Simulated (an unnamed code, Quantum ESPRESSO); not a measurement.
# Band edges of 1T-SiSe2, 1 layer under strain, part 2 of 2

How do the band edges of 1T-SiSe2, 1 layer move against the vacuum when the sheet is stretched?

Quantum ESPRESSO 7.5; plane-wave DFT, PBE, GBRV ultrasoft pseudopotentials; geometry by the unnamed code with PAW datasets.

So far: The structure; Relaxation with the unnamed code.

## Step 3: The script

Under ESM bc1 levels count from the vacuum, or from the mean of the two vacuum levels where the sheet has a dipole, so band edges at unlike strains can be compared.

Level of this step: plane-wave DFT, PBE, GBRV ultrasoft pseudopotentials (Quantum ESPRESSO 7.5).

File run.py:

```python
import json
import numpy as np
from ase import Atoms
from ase.calculators.espresso import Espresso, EspressoProfile

profile = EspressoProfile(command='mpirun -n 2 pw.x -nk 2', pseudo_dir='../pseudo')
pseudopotentials = {'Se': 'se_pbe_v1.uspp.F.UPF', 'Si': 'si_pbe_v1.uspp.F.UPF'}
system = {'ecutwfc': 40, 'ecutrho': 200, 'occupations': 'smearing', 'smearing': 'fd', 'degauss': 0.002}


def calculator(name, kpts, **extra):
    data = dict(control=dict(tprnfor=True, verbosity='high', disk_io='none'),
                system=system | extra,
                electrons=dict(conv_thr=1e-09, mixing_beta=0.4, mixing_mode='plain',
                               electron_maxstep=100))
    return Espresso(profile=profile, directory=name, pseudopotentials=pseudopotentials, kpts=kpts, input_data=data)


def centre(atoms):
    z = atoms.positions[:, 2]
    atoms.positions[:, 2] -= (z.max() + z.min()) / 2  # ESM wants the slab about z = 0
    return atoms

sheet = Atoms(
    ['Se', 'Si', 'Se'],
    scaled_positions=[
        [0.6666666667, 0.3333333333, 0.4145210553],
        [0.0000000000, 0.0000000000, 0.5000000159],
        [0.3333333333, 0.6666666667, 0.5854789288]],
    cell=[
        [3.507947117338, 0.000000000000, 0.000000000000],
        [-1.753973558669, 3.037971318747, 0.000000000000],
        [0.000000000000, 0.000000000000, 16.808049778100]],
    pbc=True)

rows = []
for strain in [-0.03, -0.015, 0.0, 0.015, 0.03]:
    atoms = sheet.copy()
    atoms.set_cell(sheet.cell.array * [[1 + strain], [1 + strain], [1]], scale_atoms=True)
    atoms = centre(atoms)
    atoms.calc = calculator(f's{strain:+.3f}', (12, 12, 1), assume_isolated='esm', esm_bc='bc1', nbnd=12)
    energy = atoms.get_potential_energy()
    levels = np.array([atoms.calc.get_eigenvalues(kpt=i) for i in range(len(atoms.calc.get_ibz_k_points()))])
    top, bottom = levels[:, 7].max(), levels[:, 8].min()
    direct = (levels[:, 8] - levels[:, 7]).min()
    rows.append([strain, energy, top, bottom, direct])
    print(f'strain {strain:+.3f}: E = {energy:.5f} eV, valence top {top:.3f}, conduction bottom {bottom:.3f}, '
          f'gap {bottom - top:.3f}, least direct gap {direct:.3f} eV')

x, energy, top, bottom, direct = np.array(rows).T
area = np.linalg.norm(np.cross(*sheet.cell[:2]))
stiffness = np.polyfit(x, energy, 2)[0] / area * 16.0218  # C11 + C12, heights clamped
print(f'valence and conduction edges move by {np.polyfit(x, top, 1)[0]:.2f} and {np.polyfit(x, bottom, 1)[0]:.2f} eV per unit biaxial strain')
print(f'C11 + C12 with clamped heights: {stiffness:.1f} N/m')
json.dump(dict(rows=rows, stiffness=stiffness), open('result.json', 'w'))
```

Started as:

```console
> OMP_NUM_THREADS=1 python run.py
```

Output:

```text
strain -0.030: E = -1317.96008 eV, valence top -5.365, conduction bottom -4.959, gap 0.406, least direct gap 1.143 eV
strain -0.015: E = -1318.02253 eV, valence top -5.523, conduction bottom -5.073, gap 0.450, least direct gap 1.115 eV
strain +0.000: E = -1318.04244 eV, valence top -5.667, conduction bottom -5.176, gap 0.490, least direct gap 1.088 eV
strain +0.015: E = -1318.02485 eV, valence top -5.796, conduction bottom -5.270, gap 0.526, least direct gap 1.061 eV
strain +0.030: E = -1317.97423 eV, valence top -5.912, conduction bottom -5.355, gap 0.557, least direct gap 1.034 eV
valence and conduction edges move by -9.11 and -6.60 eV per unit biaxial strain
C11 + C12 with clamped heights: 125.8 N/m
```

The input that ASE wrote for the first run, and its log:

```
&CONTROL
   verbosity        = 'high'
   tprnfor          = .true.
   disk_io          = 'none'
   pseudo_dir       = '../pseudo'
/
&SYSTEM
   nbnd             = 12
   ecutwfc          = 40
   ecutrho          = 200
   occupations      = 'smearing'
   degauss          = 0.002
   smearing         = 'fd'
   assume_isolated  = 'esm'
   esm_bc           = 'bc1'
   ntyp             = 2
   nat              = 3
   ibrav            = 0
/
&ELECTRONS
   electron_maxstep = 100
   conv_thr         = 1e-09
   mixing_mode      = 'plain'
   mixing_beta      = 0.4
/
&IONS
/
&CELL
/
&FCP
/
&RISM
/
ATOMIC_SPECIES
Se 78.971 se_pbe_v1.uspp.F.UPF
Si 28.085 si_pbe_v1.uspp.F.UPF

K_POINTS automatic
12 12 1  0 0 0

CELL_PARAMETERS angstrom
3.40270870381786 0.00000000000000 0.00000000000000
-1.70135435190893 2.94683217918459 0.00000000000000
0.00000000000000 0.00000000000000 16.80804977810000

ATOMIC_POSITIONS angstrom
Se 1.7013543521 0.9822773930 -1.4367342239  
Si 0.0000000000 0.0000000000 0.0000004009  
Se -0.0000000002 1.9645547862 1.4367342239
```

```text
Program PWSCF v.7.5 starts
[citation notice left out]

     Parallel version (MPI & OpenMP), running on       2 processor cores
     Number of MPI processes:                 2
     Threads/MPI process:                     1

     MPI processes distributed on     1 nodes
[... 1 line left out ...]

Warning: card &CELL ignored
Warning: card &FCP ignored
Warning: card &RISM ignored

     Current dimensions of program PWSCF are:
     Max number of different atomic species (ntypx) = 10
     Max number of k-points (npk) =  40000
     Max angular momentum in pseudopotentials (lmaxx) =  4
     Message from routine setup:
     using ibrav=0 with symmetry is DISCOURAGED, use correct ibrav instead

     K-points division:     npool     =       2
     Subspace diagonalization in iterative solution of the eigenvalue problem:
     a serial algorithm will be used

     G-vector sticks info
     --------------------
     sticks:   dense  smooth     PW     G-vecs:    dense   smooth      PW
     Sum         583     451    139                54437    38749    6497

     Using Slab Decomposition

     bravais-lattice index     =            0
     lattice parameter (alat)  =       6.4302  a.u.
     unit-cell volume          =    1137.3499 (a.u.)^3
     number of atoms/cell      =            3
     number of atomic types    =            2
     number of electrons       =        16.00
     number of Kohn-Sham states=           12
     kinetic-energy cutoff     =      40.0000  Ry
     charge density cutoff     =     200.0000  Ry
     scf convergence threshold =      1.0E-09
     mixing beta               =       0.4000
     number of iterations used =            8  plain     mixing
     Exchange-correlation= SLA  PW   PBE  PBE
                           (   1   4   3   4   0   0   0)

     Effective Screening Medium Method
     =================================
     Boundary Conditions: Vacuum-Slab-Vacuum
     total charge in unit cell        =   0.0000
     grid points for fit at edges     =        4

[... 10 lines left out ...]
     PseudoPot. # 1 for Se read from file:
     ../pseudo/se_pbe_v1.uspp.F.UPF
     Pseudo is Ultrasoft + core correction, Zval =  6.0
     Generated by new atomic code, or converted to UPF format
     Using radial grid of  877 points,  6 beta functions with:
                l(1) =   0
                l(2) =   0
                l(3) =   1
                l(4) =   1
                l(5) =   2
                l(6) =   2
     Q(r) pseudized with  8 coefficients,  rinner =    1.300   1.300   1.300
                                                       1.300   1.300

     PseudoPot. # 2 for Si read from file:
     ../pseudo/si_pbe_v1.uspp.F.UPF
     Pseudo is Ultrasoft + core correction, Zval =  4.0
     Generated by new atomic code, or converted to UPF format
     Using radial grid of  899 points,  6 beta functions with:
                l(1) =   0
                l(2) =   0
[... 526 lines left out ...]

     negative rho (up, down):  3.968E-04 0.000E+00

[... 1 line left out ...]

     End of self-consistent calculation

          k = 0.0000 0.0000 0.0000 (  4923 PWs)   bands (ev):

   -20.9354 -18.8376 -11.7809  -7.2715  -5.8223  -5.8223  -5.6684  -5.6684
    -2.6785  -1.5316  -0.8884  -0.8884

     occupation numbers
     1.0000   1.0000   1.0000   1.0000   1.0000   1.0000   1.0000   1.0000
     0.0000   0.0000   0.0000   0.0000

[... 108 lines left out ...]

     the Fermi energy is    -5.1456 ev

!    total energy              =     -96.86828783 Ry
     estimated scf accuracy    <          8.7E-10 Ry
     smearing contrib. (-TS)   =      -0.00000151 Ry
     internal energy E=F+TS    =     -96.86828632 Ry

     The total energy is F=E-TS. E is the sum of the following terms:
     one-electron contribution =     279.19024280 Ry
     hartree contribution      =    -138.20444655 Ry
     xc contribution           =     -63.88934984 Ry
     ewald contribution        =    -173.96473273 Ry

     convergence has been achieved in  19 iterations

     negative rho (up, down):  3.968E-04 0.000E+00

     Forces acting on atoms (cartesian axes, Ry/au):

     atom    1 type  1   force =     0.00000000    0.00000000   -0.01278180
     atom    2 type  2   force =     0.00000000    0.00000000    0.00000000
     atom    3 type  1   force =     0.00000000    0.00000000    0.01278180
     The non-local contrib.  to forces
     atom    1 type  1   force =     0.00000000    0.00000000    0.25814313
     atom    2 type  2   force =     0.00000000    0.00000000    0.00000000
     atom    3 type  1   force =     0.00000000   -0.00000000   -0.25814313
     The ionic contribution  to forces
     atom    1 type  1   force =    -0.00000000    0.00000000  -19.98031929
     atom    2 type  2   force =    -0.00000000    0.00000000    0.00000151
     atom    3 type  1   force =     0.00000000   -0.00000000   19.98031778
     The local contribution  to forces
     atom    1 type  1   force =    -0.00000000    0.00000000   19.73571072
     atom    2 type  2   force =     0.00000000    0.00000000   -0.00000335
     atom    3 type  1   force =     0.00000000   -0.00000000  -19.73571008
     The core correction contribution to forces
     atom    1 type  1   force =     0.00000000   -0.00000000   -0.02626276
     atom    2 type  2   force =    -0.00000000    0.00000000    0.00000015
     atom    3 type  1   force =    -0.00000000    0.00000000    0.02626276
     The Hubbard contrib.    to forces
     atom    1 type  1   force =     0.00000000    0.00000000    0.00000000
     atom    2 type  2   force =     0.00000000    0.00000000    0.00000000
     atom    3 type  1   force =     0.00000000    0.00000000    0.00000000
     The SCF correction term to forces
     atom    1 type  1   force =    -0.00000000    0.00000000   -0.00005404
     atom    2 type  2   force =    -0.00000000   -0.00000000   -0.00000000
     atom    3 type  1   force =     0.00000000   -0.00000000    0.00005404

     Total force =     0.018076     Total SCF correction =     0.000076
     Message from routine punch:
     Nothing written, as per user request (disk_io='none')

[... 1 line left out ...]

[... 1 line left out ...]

[... 1 line left out ...]

[... 3 lines left out ...]

[... 1 line left out ...]

[... 2 lines left out ...]

[... 1 line left out ...]

[... 1 line left out ...]

=------------------------------------------------------------------------------=
   JOB DONE.
=------------------------------------------------------------------------------=
```

This step gave:

```
biaxial stiffness : 125.8 N/m
```

Band edge from the vacuum level against biaxial strain:

| biaxial strain (%) | valence top (eV) | conduction bottom (eV) |
| --- | --- | --- |
| -3.00 | -5.36 | -4.96 |
| -1.50 | -5.52 | -5.07 |
| 0.00 | -5.67 | -5.18 |
| 1.50 | -5.80 | -5.27 |
| 3.00 | -5.91 | -5.36 |

The gap by biaxial strain:

| biaxial strain (%) | on the mesh (eV) | least direct (eV) |
| --- | --- | --- |
| -3.00 | 0.406 | 1.14 |
| -1.50 | 0.451 | 1.11 |
| 0.00 | 0.490 | 1.09 |
| 1.50 | 0.526 | 1.06 |
| 3.00 | 0.557 | 1.03 |

The energy over the lowest by biaxial strain:

| biaxial strain (%) | energy over the lowest (meV) |
| --- | --- |
| -3.00 | 82.4 |
| -1.50 | 19.9 |
| 0.00 | 0 |
| 1.50 | 17.6 |
| 3.00 | 68.2 |

## Step 4: The script: vdW-DF-cx, GBRV ultrasoft

Level of this step: plane-wave DFT, vdW-DF-cx, GBRV ultrasoft pseudopotentials made under PBE (Quantum ESPRESSO 7.5). input_dft overrides the functional of the files.

run.py is the input of step 3 with these lines changed:

```diff
@@ -7,3 +7,3 @@
 pseudopotentials = {'Se': 'se_pbe_v1.uspp.F.UPF', 'Si': 'si_pbe_v1.uspp.F.UPF'}
-system = {'ecutwfc': 40, 'ecutrho': 200, 'occupations': 'smearing', 'smearing': 'fd', 'degauss': 0.002}
+system = {'ecutwfc': 40, 'ecutrho': 200, 'input_dft': 'vdw-df-cx', 'occupations': 'smearing', 'smearing': 'fd', 'degauss': 0.002}
```

Started as:

```console
> OMP_NUM_THREADS=1 python run.py
```

Output:

```text
strain -0.030: E = -1311.46385 eV, valence top -5.502, conduction bottom -5.089, gap 0.412, least direct gap 1.148 eV
strain -0.015: E = -1311.50286 eV, valence top -5.658, conduction bottom -5.202, gap 0.455, least direct gap 1.119 eV
strain +0.000: E = -1311.50006 eV, valence top -5.799, conduction bottom -5.305, gap 0.494, least direct gap 1.090 eV
strain +0.015: E = -1311.46169 eV, valence top -5.926, conduction bottom -5.398, gap 0.528, least direct gap 1.062 eV
strain +0.030: E = -1311.38993 eV, valence top -6.039, conduction bottom -5.481, gap 0.558, least direct gap 1.034 eV
valence and conduction edges move by -8.95 and -6.53 eV per unit biaxial strain
C11 + C12 with clamped heights: 122.7 N/m
```

This step gave:

* biaxial stiffness: 122.7 N/m

The band edge from the vacuum level by biaxial strain:

| biaxial strain (%) | valence top (eV) | conduction bottom (eV) |
| --- | --- | --- |
| -3.00 | -5.50 | -5.09 |
| -1.50 | -5.66 | -5.20 |
| 0.00 | -5.80 | -5.30 |
| 1.50 | -5.93 | -5.40 |
| 3.00 | -6.04 | -5.48 |

Table of gap by biaxial strain:

| biaxial strain (%) | on the mesh (eV) | least direct (eV) |
| --- | --- | --- |
| -3.00 | 0.412 | 1.15 |
| -1.50 | 0.456 | 1.12 |
| 0.00 | 0.494 | 1.09 |
| 1.50 | 0.528 | 1.06 |
| 3.00 | 0.557 | 1.03 |

Table of energy over the lowest by biaxial strain:

| biaxial strain (%) | energy over the lowest (meV) |
| --- | --- |
| -3.00 | 39.0 |
| -1.50 | 0 |
| 0.00 | 2.80 |
| 1.50 | 41.2 |
| 3.00 | 113 |

## Step 5: Worked from the printed numbers

Under equal strain ε in the plane, E = A (C11 + C12) ε². From the points at ±1.5 %: d²E/dε² = (19.92 + 17.60 − 2 × 0.00) meV / 0.015² = 167 eV, and 167/(2 × 10.657 Å²) × 16.02 = 125 N/m.

## Step 6: What came out

```yaml
c11_c12_heights_clamped_pbe_gbrv_ultrasoft: 126 N/m
gap_on_the_mesh_at_zero_strain_pbe_gbrv_ultrasoft: 0.49 eV
valence_top_below_the_vacuum_at_zero_strain_pbe_gbrv_ultrasoft: 5.67 eV
shift_of_the_valence_top_per_unit_biaxial_strain_pbe_gbrv_ultrasoft: -9.1 eV
shift_of_the_conduction_bottom_per_unit_biaxial_strain_pbe_gbrv_ultrasoft: -6.6 eV
c11_c12_heights_clamped_vdw_df_cx_gbrv_ultrasoft_made_under_pbe: 123 N/m
gap_on_the_mesh_at_zero_strain_vdw_df_cx_gbrv_ultrasoft_made_under_pbe: 0.49 eV
valence_top_below_the_vacuum_at_zero_strain_vdw_df_cx_gbrv_ultrasoft_made_under_pbe: 5.80 eV
shift_of_the_valence_top_per_unit_biaxial_strain_vdw_df_cx_gbrv_ultrasoft_made_under_pbe: -8.9 eV
shift_of_the_conduction_bottom_per_unit_biaxial_strain_vdw_df_cx_gbrv_ultrasoft_made_under_pbe: -6.5 eV
```

**Reading.** The sheet's biaxial stiffness comes to 126 N/m and its gap at zero strain to 0.49 eV (PBE, GBRV ultrasoft). From −3 % to +3 % the gap on the mesh goes from 0.41 to 0.56 eV; it is indirect at every strain. Heights are clamped under strain, which makes a sheet with several atomic planes too stiff. Zero strain is the PBE cell; under vdW-DF-cx the energy is lowest near -0.8 %, so its stiffness is taken away from its own minimum. Semilocal gaps are too small. Spin-orbit coupling is left out; depending on the atoms that carry the levels of interest, it can split and shift them by tens to hundreds of meV.

[Logs are printed without paths, hosts, clocks, repeated set-up lines and the standing remarks that a program may print on its own settings, such as how far it seeks lower states.]

[Hosts, paths, dates, database ids (printed as entryN), source tags and the programs' standing remarks are cut or masked in the printed files.]

[Maps of the electrostatic potential energy from the unnamed code leave out the sawtooth potential of an applied field or a dipole correction, so their vacuum need not be flat; planar profiles and work functions include it.]
